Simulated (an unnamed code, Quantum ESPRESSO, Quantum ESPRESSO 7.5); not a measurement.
**Hf2CS2 MXene, 1 layer in a field-effect set-up**

Wanted: induced charge and band edges of Hf2CS2 MXene, 1 layer beside a charged plate.

Main program and level: Quantum ESPRESSO 7.5; plane-wave DFT, PBE, GBRV ultrasoft pseudopotentials (geometry by the unnamed code with PAW datasets; geometry under PBE).

### Step 1. The structure

The cell holds 5 atoms: 2 S, 2 Hf and 1 C. Its edges and angles: a = 3.289 Å, b = 3.289 Å, c = 28.220 Å, α = 90.0°, β = 90.0°, γ = 120.0°. It derives from Hf2CS2. Vacuum lies along c.

### Step 2. Relaxation with the unnamed code

A relaxation in the unnamed code fixes the structure of this slab for the runs on it.

Input file input.yaml:

```yaml
crystal:
  lattice:
    - [3.289, 0.0, 0.0]
    - [-1.6445, 2.848357553, 0.0]
    - [0.0, 0.0, 28.2202985305]
  atoms:
    - { symbol: S, position: [0.3333333333, 0.6666666667, 0.3897903485] }
    - { symbol: Hf, position: [0.6666666667, 0.3333333333, 0.4540135349] }
    - { symbol: C, position: [0.0, 0.0, 0.5] }
    - { symbol: Hf, position: [0.3333333333, 0.6666666667, 0.5459864651] }
    - { symbol: S, position: [0.6666666667, 0.3333333333, 0.6102096515] }
kpoints:
  mp_grid: { grid: [12, 12, 1] }
hamiltonian:
  xc: pbe
scf:
  occupations: { method: fermi_dirac, width: 0.05 }
  convergence: { dr2_threshold: 1.0e-08 }
efield:
  axis: 3
  dipole_correction: true
  ramp_position: 0.97
  ramp_width: 0.04
relax:
  f_tol: 0.01
  cell: { fix: [c, alpha, beta] }
output:
  write_potential: true
  write_density: true
  volumetric_format: npy
```

On the command line:

```sh
$ dft run input.yaml --threads 4 --pin off --max-ram 8192MiB --backend cpu --events-out ev --progress --plain --runs-dir out
```

Numbers of over 12 decimals in the logs are rounded to 6 here.

Log:

```text
Warning: relax.cell: scf.convergence.dr2_threshold = 1e-8 eV is looser than the 5e-10 eV advised for a relaxation that steers and ends on the stress (1e-10 eV for each atom of the cell: 5). What an SCF threshold leaves in a stress goes as its square root, and in the free energy as the threshold itself, and one threshold admits the most on a small cell: [figures from the program's tests cut] Set scf.convergence.dr2_threshold to 5e-10 eV or tighter. The threshold is an SCF's pass mark: one that does not reach it within its budget of iterations ends unconverged, or closes short of it on a stop that the run arms, and scf.convergence.dr2_threshold's page says what that costs each kind of run
Engine: dft, aarch64-unknown-linux-gnu
Pseudopotentials: kind: paw
Pseudopotential: S, paw, valence charge 6, recommended cutoff 420 eV (normal), S.paw
Pseudopotential: Hf, paw, valence charge 26, recommended cutoff 420 eV (normal), Hf.paw
Pseudopotential: C, paw, valence charge 4, recommended cutoff 420 eV (normal), C.paw
Functional definition: PBE
  parameter kappa = 0.804
  parameter beta = 0.066725
  exchange = pbe_x(kappa = kappa, mu = beta*pi^2/3)
  correlation = pbe_c(beta = beta)
Crystal: 5 atoms, lattice volume = 264.375 Å³
Basis set: ecut = 420 eV, 5243 PW (Γ), exchange–correlation on 48×48×384 points (8 copies of the dense FFT grid, shifted against one another)
Bands: 41, of which v1, the nominal top of the filled ones, is band 34 counted from 1 (33 counted from 0)
Symmetry: 6 space group operations
k-points: 19 of 144 (time reversal used)
Non-local potential: S, projectors of the file, l = 0: 2, l = 1: 2, l = 2: 2
Non-local potential: Hf, projectors of the file, l = 0: 3, l = 1: 2, l = 2: 2, l = 3: 3
Non-local potential: C, projectors of the file, l = 0: 2, l = 1: 2, l = 2: 1
PAW form: soft (Blöchl's): semilocal exchange-correlation on the pseudo side does not see the compensation charge
PAW one-centre angular grid: S, 110 points (default); XC on 64 Gauss nodes
PAW one-centre angular grid: Hf, 590 points (default); XC on 64 Gauss nodes
PAW one-centre angular grid: C, 110 points (default); XC on 64 Gauss nodes
Initial density: superposition of atomic densities (neutral atoms: chi_scale 0, normalization atom), corrected by the library's trained network
Initial wavefunctions: pseudopotential atomic-orbital guess
Functional: x = pbe(κ = 0.804, μ = 0.219515), c = pbe(β = 0.066725)
SCF iter   1: F=—  HF=-33503.230243 eV  |F-HF|=—  |Δ(HF+E_count)|=         —  Δρ=2.39e-3  dr2=4.65e-2  ethr=1.77e-3  p=-0.000 e·Å  D=-9.02e-8 V/Å  ΔV_dip=0.00 eV  dr2_dipole=4.52e-8  V_vac-E_F(+/−)=6.03/6.03 eV  ⟨swp⟩=8.4  Hψ=3536  notcnv=0  defer=4
efield: sawtooth ramp at fractional position 0.9700 (set: `efield.ramp_position`, or a place that a band, a saddle search or an elastic batch's reference lends), width 0.0400; the density the first Hamiltonian is built on has a dipole p = -0.000 e·Å; the dipole correction subtracts the counter field D = -9.02e-8 V/Å, which shifts the + side's vacuum level by +0.00 eV against the − side's; the planar-averaged density in the ramp window peaks in size at 1.1e-6 e/Å³
preconditioner: auto → LDOS  [insulator: Δε(μ)=0.166 eV  Ē_g=16.152 eV  σ=0.050 eV  W_gap=0.51  n_scr=18 (ndim 8)  ℏωp=18.3 eV  f_vac=0.667  D(μ)=2.20/eV (n_scr^D=10)  ε∞_Penn≈2.3  β→1.0]
SCF iter   2: F=—  HF=-33503.233682 eV  |F-HF|=—  |Δ(HF+E_count)|=   3.44e-3  Δρ=1.70e-3  dr2=9.21e-3  ethr=6.84e-5  p=0.000 e·Å  D=6.16e-6 V/Å  ΔV_dip=-0.00 eV  dr2_dipole=6.70e-8  V_vac-E_F(+/−)=6.11/6.11 eV  ⟨swp⟩=2.8  Hψ=1697  notcnv=0  defer=29
SCF iter   3: F=—  HF=-33503.231998 eV  |F-HF|=—  |Δ(HF+E_count)|=   1.68e-3  Δρ=6.08e-4  dr2=1.92e-3  ethr=1.35e-5  p=0.000 e·Å  D=2.85e-6 V/Å  ΔV_dip=-0.00 eV  dr2_dipole=1.03e-8  V_vac-E_F(+/−)=6.14/6.14 eV  ⟨swp⟩=2.2  Hψ=1468  notcnv=0  defer=29
SCF iter   4: F=—  HF=-33503.231582 eV  |F-HF|=—  |Δ(HF+E_count)|=   4.16e-4  Δρ=1.54e-4  dr2=1.29e-4  ethr=2.83e-6  p=0.000 e·Å  D=1.55e-6 V/Å  ΔV_dip=-0.00 eV  dr2_dipole=1.33e-9  V_vac-E_F(+/−)=6.12/6.12 eV  ⟨swp⟩=2.9  Hψ=1745  notcnv=0  defer=29
SCF iter   5: F=—  HF=-33503.231579 eV  |F-HF|=—  |Δ(HF+E_count)|=   2.98e-6  Δρ=3.70e-5  dr2=3.79e-6  ethr=1.90e-7  p=0.000 e·Å  D=3.51e-7 V/Å  ΔV_dip=-0.00 eV  dr2_dipole=7.34e-11  V_vac-E_F(+/−)=6.13/6.13 eV  ⟨swp⟩=2.0  Hψ=1333  notcnv=0  defer=29
SCF iter   6: F=—  HF=-33503.231613 eV  |F-HF|=—  |Δ(HF+E_count)|=   3.43e-5  Δρ=1.53e-5  dr2=4.87e-7  ethr=5.58e-9  p=0.000 e·Å  D=2.30e-7 V/Å  ΔV_dip=-0.00 eV  dr2_dipole=1.91e-12  V_vac-E_F(+/−)=6.13/6.13 eV  ⟨swp⟩=2.4  Hψ=1517  notcnv=0  defer=29
SCF iter   7: F=—  HF=-33503.231614 eV  |F-HF|=—  |Δ(HF+E_count)|=   4.52e-7  Δρ=4.58e-6  dr2=4.28e-8  ethr=7.17e-10  p=0.000 e·Å  D=1.17e-7 V/Å  ΔV_dip=-0.00 eV  dr2_dipole=1.57e-12  V_vac-E_F(+/−)=6.13/6.13 eV  ⟨swp⟩=2.5  Hψ=1600  notcnv=0  defer=29
SCF iter   8: F=-33503.231614 eV  HF=-33503.231614 eV  |F-HF|=4.86e-8  |Δ(HF+E_count)|=   1.26e-7  Δρ=1.29e-6  dr2=2.57e-9  ethr=1.47e-11  p=0.000 e·Å  D=1.19e-7 V/Å  ΔV_dip=-0.00 eV  dr2_dipole=6.91e-13  V_vac-E_F(+/−)=6.13/6.13 eV  ⟨swp⟩=11.1  Hψ=6627  notcnv=0
SCF 1 converged in 8 iterations: F = -33503.231614 eV  dr2 = 2.57e-9
  greatest PAW one-centre occupation: 0.998 electrons in one spin orbital (limit 2), on the Hf atom at site 3 (counted from 0), in its partial waves of l = 0
relax step   1: F+E_penalty+E_count = -33503.23161383 eV  Δ(F+E_penalty+E_count) = +0.000e0 eV  max|allowed force component| = 2.008e0 eV/Å  Δτ_max = 0.0000 Å  P = +0.453 GPa  Ω = 264.375 Å³  fix = [c, alpha, beta]  reactions: c -3.291 GPa  (8 SCF iters, accepted)
Crystal: 5 atoms, lattice volume = 276.327 Å³
Basis set: ecut = 420 eV, 5435 PW (Γ), exchange–correlation on 48×48×384 points (8 copies of the dense FFT grid, shifted against one another)
Initial density: handed on by an earlier stage of this run
Initial wavefunctions: those handed on with the density
iter 1 solved again at ethr=3.84e-4 eV; its pass at ethr=3.10e-3 eV (dr2=2.61e-1 eV) is discarded
SCF iter   1: F=—  HF=-33503.843701 eV  |F-HF|=—  |Δ(HF+E_count)|=         —  Δρ=7.57e-3  dr2=2.66e-1  ethr=3.84e-4  p=0.000 e·Å  D=1.16e-7 V/Å  ΔV_dip=-0.00 eV  dr2_dipole=1.40e-12  V_vac-E_F(+/−)=6.15/6.15 eV  ⟨swp⟩=2.3  Hψ=4772  notcnv=0
[...]
SCF 3 converged in 8 iterations: F = -33503.557242 eV  dr2 = 4.85e-9
relax step   3: F+E_penalty+E_count = -33503.55724234 eV  Δ(F+E_penalty+E_count) = +2.250e-1 eV  max|allowed force component| = 2.055e0 eV/Å  Δτ_max = 0.1924 Å  P = +0.304 GPa  Ω = 302.446 Å³  energy of the carried Pulay correction = -6.580e-3 eV  fix = [c, alpha, beta]  (8 SCF iters, rejected (line search))
[...]
relax step   4: F+E_penalty+E_count = -33503.87548501 eV  Δ(F+E_penalty+E_count) = -9.325e-2 eV  max|allowed force component| = 5.029e-2 eV/Å  Δτ_max = 0.0347 Å  P = -0.105 GPa  Ω = 289.149 Å³  energy of the carried Pulay correction = -4.384e-3 eV  fix = [c, alpha, beta]  reactions: c -0.118 GPa  (9 SCF iters, accepted)
[...]
relax step   5: F+E_penalty+E_count = -33503.87542575 eV  Δ(F+E_penalty+E_count) = +5.926e-5 eV  max|allowed force component| = 6.324e-2 eV/Å  Δτ_max = 0.0100 Å  P = +0.087 GPa  Ω = 288.876 Å³  energy of the carried Pulay correction = -4.338e-3 eV  fix = [c, alpha, beta]  (7 SCF iters, rejected (line search))
[...]
relax step   6: F+E_penalty+E_count = -33503.87581367 eV  Δ(F+E_penalty+E_count) = -3.287e-4 eV  max|allowed force component| = 3.886e-4 eV/Å  Δτ_max = 0.0032 Å  P = -0.005 GPa  Ω = 288.803 Å³  energy of the carried Pulay correction = -4.326e-3 eV  fix = [c, alpha, beta]  reactions: c -0.012 GPa  (6 SCF iters, accepted)
Initial wavefunctions: pseudopotential atomic-orbital guess (no wavefunctions were taken with the density)
iter 1 solved again at ethr=1.78e-6 eV; its pass at ethr=3.10e-3 eV (dr2=1.21e-3 eV) is discarded
SCF iter   1: F=—  HF=-33503.881869 eV  |F-HF|=—  |Δ(HF+E_count)|=         —  Δρ=1.33e-4  dr2=1.08e-5  ethr=1.78e-6  p=0.000 e·Å  D=2.23e-7 V/Å  ΔV_dip=-0.00 eV  dr2_dipole=3.30e-12  V_vac-E_F(+/−)=6.21/6.21 eV  ⟨swp⟩=3.5  Hψ=5690  notcnv=0
efield: sawtooth ramp at fractional position 0.9700 (set: `efield.ramp_position`, or a place that a band, a saddle search or an elastic batch's reference lends), width 0.0400; the density the first Hamiltonian is built on has a dipole p = 0.000 e·Å; the dipole correction subtracts the counter field D = 2.23e-7 V/Å, which shifts the + side's vacuum level by -0.00 eV against the − side's; the planar-averaged density in the ramp window peaks in size at 8.5e-8 e/Å³
preconditioner: auto → LDOS  [insulator: Δε(μ)=0.218 eV  Ē_g=16.246 eV  σ=0.050 eV  W_gap=0.75  n_scr=36 (ndim 8)  ℏωp=17.5 eV  f_vac=0.686  D(μ)=0.51/eV (n_scr^D=4)  ε∞_Penn≈2.2  β→1.0]
SCF iter   2: F=—  HF=-33503.881838 eV  |F-HF|=—  |Δ(HF+E_count)|=   3.12e-5  Δρ=9.43e-5  dr2=3.45e-5  ethr=1.58e-8  p=0.000 e·Å  D=1.42e-7 V/Å  ΔV_dip=-0.00 eV  dr2_dipole=1.55e-11  V_vac-E_F(+/−)=6.21/6.21 eV  ⟨swp⟩=3.0  Hψ=1899  notcnv=0
SCF iter   3: F=—  HF=-33503.881810 eV  |F-HF|=—  |Δ(HF+E_count)|=   2.81e-5  Δρ=2.82e-5  dr2=3.92e-6  ethr=1.58e-8  p=-0.000 e·Å  D=-1.49e-8 V/Å  ΔV_dip=0.00 eV  dr2_dipole=3.23e-14  V_vac-E_F(+/−)=6.21/6.21 eV  ⟨swp⟩=3.0  Hψ=1792  notcnv=0
SCF iter   4: F=—  HF=-33503.881816 eV  |F-HF|=—  |Δ(HF+E_count)|=   6.55e-6  Δρ=8.08e-6  dr2=2.38e-7  ethr=5.76e-9  p=0.000 e·Å  D=3.36e-8 V/Å  ΔV_dip=-0.00 eV  dr2_dipole=4.07e-13  V_vac-E_F(+/−)=6.21/6.21 eV  ⟨swp⟩=2.5  Hψ=1215  notcnv=0
SCF iter   5: F=-33503.881816 eV  HF=-33503.881816 eV  |F-HF|=4.77e-9  |Δ(HF+E_count)|=   9.97e-8  Δρ=1.40e-6  dr2=6.46e-9  ethr=1.47e-11  p=0.000 e·Å  D=9.99e-8 V/Å  ΔV_dip=-0.00 eV  dr2_dipole=2.13e-15  V_vac-E_F(+/−)=6.21/6.21 eV  ⟨swp⟩=10.7  Hψ=7102  notcnv=0
SCF 7 converged in 5 iterations: F = -33503.881816 eV  dr2 = 6.46e-9
relax step   7: F+E_penalty+E_count = -33503.88181615 eV  Δ(F+E_penalty+E_count) = -6.002e-3 eV  max|allowed force component| = 1.254e-3 eV/Å  Δτ_max = 0.0000 Å  P = +0.013 GPa  Ω = 288.803 Å³  fix = [c, alpha, beta]  reactions: c -0.005 GPa  stress off target by 2.23e-2 GPa on what of the cell is left free  SCF on the basis re-selected at this cell (its energy is not comparable with the rows above)  (5 SCF iters)
basis re-selected at this cell: Δ(F+E_penalty+E_count) = -6.002e-3 eV, ΔP = +0.018 GPa vs the last step (what re-selecting the basis moved, of the pressure what is left beyond the Pulay correction that the steps carried, after the strain that the cell walked since its last selection, with what the two solves' SCF thresholds leave and, on support functions, any second-order correction that the steps lacked; it is no m [...]
WARN: The output density's exchange-correlation potential varies sharply where the density is thin. Do not read a vacuum level from v_tot or v_xc, or from such a field of the output density. On a cell that repeats whose density bears no net charge and no dipole along the vacuum's axis use v_es (v_loc + v_h of the components); under efield.dipole_correction with no amplitude use v_es + v_field, which holds any externa [...]
SCF converged after 5 iterations
Free energy (F): -33503.881816 eV
Harris-Foulkes:  -33503.881816 eV  (|F-HF|=4.77e-9)
Internal energy: -33503.877048 eV  (E = F + TS)
E sigma→0 (E₀):  -33503.879432 eV
Entropy (-TS):   -0.004768 eV (-0.954 meV/atom)
Fermi energy:    -0.385779 eV
Dipole field:    D = 0.000000 V/Å  (p = 0.000000 e·Å, saw-weighted, corrected)
Work function:   Φ+ = 6.2061 eV   Φ− = 6.2061 eV
Levels:          The Fermi level and band energies are counted from a zero that moves with the ramp; work functions are not
--- Per-component energies (eV) ---
  E_band       = -1067.747902
  E_kinetic    = 1143.988139
  E_local      = -130615.267884  (includes V_loc(G=0)·N_el)
  E_nonlocal   = -2404.068665
  E_hartree    = 64371.252545
  E_xc         = -842.361032
  E_vxc        = -766.872923  (∫ρ·V_xc dr)
  E_paw        = -15153.785515  (= ΣΔE_a)
  E_vpaw       = 2831.985959  (= ΣTr[D̂ρ^β])
  E_aug_tail   = 0.000007  (compensation charges beyond the density's cutoff)
  E_efield     = 0.000000  (sawtooth field / dipole correction)
  E_vefield    = -0.000003  (∫n·V_field dr)
  E_ewald      = 49996.365358
  E_smearing   = -0.004768  (= −TS)
  E_closure    = 0.000000  (closes the sum)
  Σ components = -33503.881816   (vs F -33503.881816, Δ=0.00e0)
--- Forces (eV/Å), atoms counted from 1 ---
  atom   1  S      0.00000000     0.00000000     0.00125344
  atom   2  Hf     0.00000000    -0.00000000     0.00065452
  atom   3  C      0.00000000     0.00000000    -0.00000008
  atom   4  Hf     0.00000000     0.00000000    -0.00065471
  atom   5  S      0.00000000    -0.00000000    -0.00125357
  max |Σ_I F_I| component: 3.93e-7 eV/Å
--- Stress (GPa, compression-positive) ---
        0.022325      -0.000000      -0.000000
       -0.000000       0.022325      -0.000000
        0.000000      -0.000000      -0.004910
  P = ⅓ Tr σ = 0.0132 GPa (0.132 kbar)
--- Band table (eV; the first three rows and the last of 19) ---
  k-point 0: bands = [... 30 lower, -1.6181, -0.8958, 0.1134, 0.1134, 1.2661, 1.2661, 1.5771, 3.0780, ... 3 higher]
  k-point 1: bands = [... 30 lower, -1.6265, -0.7047, -0.6052, -0.2379, 1.1755, 1.6114, 1.8696, 3.0233, ... 3 higher]
  k-point 2: bands = [... 30 lower, -1.8498, -1.6832, -0.7460, -0.7279, 0.6943, 2.1144, 2.3752, 2.9564, ... 3 higher]
  k-point 18: bands = [... 30 lower, -2.7719, -2.4518, -2.4203, -2.4203, 2.5437, 2.5437, 2.6236, 4.3056, ... 3 higher]
--- Relaxed structure (6 steps of the walk, 4 accepted, 1 SCFs on fresh bases) ---
  F+E_penalty+E_count = -33503.88181615 eV   max|allowed force component| = 1.254e-3 eV/Å   (the final SCF, on the basis selected at the relaxed cell)
  cell:  # Å, volume = 288.8029 Å³
    - [3.437595, 1.0998208724140476e-17, 0]
    - [-1.718797, 2.977044, 0]
    - [0, 0, 28.2202985305]
  atoms:
    - { symbol: S, position: [0.333333, 0.666667, 0.398024] }
    - { symbol: Hf, position: [0.666667, 0.333333, 0.453102] }
    - { symbol: C, position: [0, 0, 0.500000] }
    - { symbol: Hf, position: [0.333333, 0.666667, 0.546898] }
    - { symbol: S, position: [0.666667, 0.333333, 0.601976] }
```

Elapsed: 30 s, on 4 threads of Arm Neoverse V2, shared host; peak memory 0.67 GiB; 1.9 min of CPU time.

Step by step:

```csv
step,energy less that of the first step (eV),largest force component (eV/Å),pressure (GPa),volume (Å³)
1,0.0000,2.0076,0.45,264.37
2,-0.5506,0.7712,1.48,276.33
3,-0.3256,2.0546,0.30,302.45
4,-0.6439,0.0503,-0.11,289.15
5,-0.6438,0.0632,0.09,288.88
6,-0.6442,0.0004,0.00,288.80
7*,-0.6502,0.0013,0.01,288.80
```

Relaxation steps marked * repeat the geometry before them on a plane-wave basis chosen anew for their cell, so energy and pressure can jump there. Relaxation steps 3, 5 were tried and not accepted.

```csv
cell as run,before,after,change
a (Å),3.289,3.438,+4.5 %
b (Å),3.289,3.438,+4.5 %
```

The atoms that moved most (Å, along periodic axes as changes of fractional coordinates times the final cell, across vacuum about the mean position):

```csv
atom,dx,dy,dz,length
S1,0.000,0.000,0.232,0.232
S5,0.000,0.000,-0.232,0.232
Hf4,0.000,0.000,0.026,0.026
Hf2,0.000,0.000,-0.026,0.026
```

The relaxed structure:

```xyz
5
Lattice="3.4376 0.0000 0.0000 -1.7188 2.9770 0.0000 0.0000 0.0000 28.2203" Properties=species:S:1:pos:R:3
S     0.0000    1.9847   11.2324
Hf    1.7188    0.9923   12.7867
C     0.0000    0.0000   14.1101
Hf    0.0000    1.9847   15.4336
S     1.7188    0.9923   16.9879
```

Read from the output:

| Quantity | Value |
| --- | --- |
| free energy | -33503.8818 eV |
| energy at zero smearing | -33503.8794 eV |
| smearing term TS | 0.004768 eV |
| Fermi energy | -0.3858 eV |
| symmetry operations | 6 |
| work function of the upper face | 6.206 eV |
| work function of the lower face | 6.206 eV |
| dipole along the normal | 2.42e-7 e·Å |

(Continued in part 2 of 8.)

[Logs are printed without paths, hosts, clocks, repeated set-up lines and the standing remarks that a program may print on its own settings, such as how far it seeks lower states.]

[Hosts, paths, dates, database ids (printed as entryN), source tags and the programs' standing remarks are cut or masked in the printed files.]

[Maps of the electrostatic potential energy from the unnamed code leave out the sawtooth potential of an applied field or a dipole correction, so their vacuum need not be flat; planar profiles and work functions include it.]
